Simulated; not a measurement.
Computed results, one entry a study.

**Structural relaxation of generalised stacking fault on (110) of a KCl-RbCl solid solution (80 atoms)**

The cell holds 80 atoms: 13 Rb, 40 Cl and 27 K. Its edges and angles: a = 7.339 Å, b = 10.379 Å, c = 26.163 Å, α = 90.0°, β = 84.6°, γ = 90.0°. It derives from KCl and RbCl. CsCl-type KCl (a = 3.6697 A), cell with z along [110], 2 x 2 x 5 periods; the third cell vector is tilted by 0.667 of [001] and lengthened by 0.1 A, so the cell holds one fault; displaced by a Gaussian of 0.01 A; 13 of 40 K sites given to Rb at random (lattice constant by Vegard's rule between KCl and RbCl); then relaxed. The structure's axis is c.

| Item | Value |
| --- | --- |
| method | Kohn-Sham DFT, LDA, PAW (set soft_2), plane waves |
| program | unnamed code |
| settings of one run | cutoff 420 eV, 2×1×1 k-mesh, Fermi-Dirac occupations, smearing width 0.025 eV |
| cost | 3 runs, 3.9 min in all on 8 threads of Arm Neoverse V1, shared host (the runs of this entry) |
| notes | The host structure and its lattice constant were typed by rule, without a check against the phase diagram. |
| energy change in the relaxation | -12.37 meV/atom |
| r.m.s. displacement | 0.356 Å |
| largest displacement | 0.598 Å |
| free energy per atom | -1544.2162 eV/atom |
| density | 3 g/cm³ |
| pressure | 0.4456 GPa |
| r.m.s. force component | 0.0006 eV/Å |
| spacing of highest filled and lowest empty level | 5.132 eV |
| wall time of the 3 DFT runs | 3.9 min |

Relaxation lowers the energy by 12.4 meV/atom and moves atoms by 0.36 Å r.m.s.; the r.m.s. force component goes from 0.18 to 6.0e-4 eV/Å, the pressure goes from 0.91 to 0.45 GPa, and the gap from 5.09 to 5.13 eV. By the final cutoffs 0 of 312 bonded pairs parted and 8 joined. Afterwards all atoms of each element have one and the same coordination, so bonds have reconnected across the defect, which no longer shows in the counts. Layers on the two sides of the fault moved in opposite directions along the plane, so much of the imposed slip has spread into a shear of the crystal. From the first step to the last the energy fell by 0.989 eV, and the largest move was 0.60 Å (Cl76, with 1 other atom within 2 % of it).

[Hosts, paths, dates, database ids (printed as entryN), source tags and the programs' standing remarks are cut or masked in the printed files.]
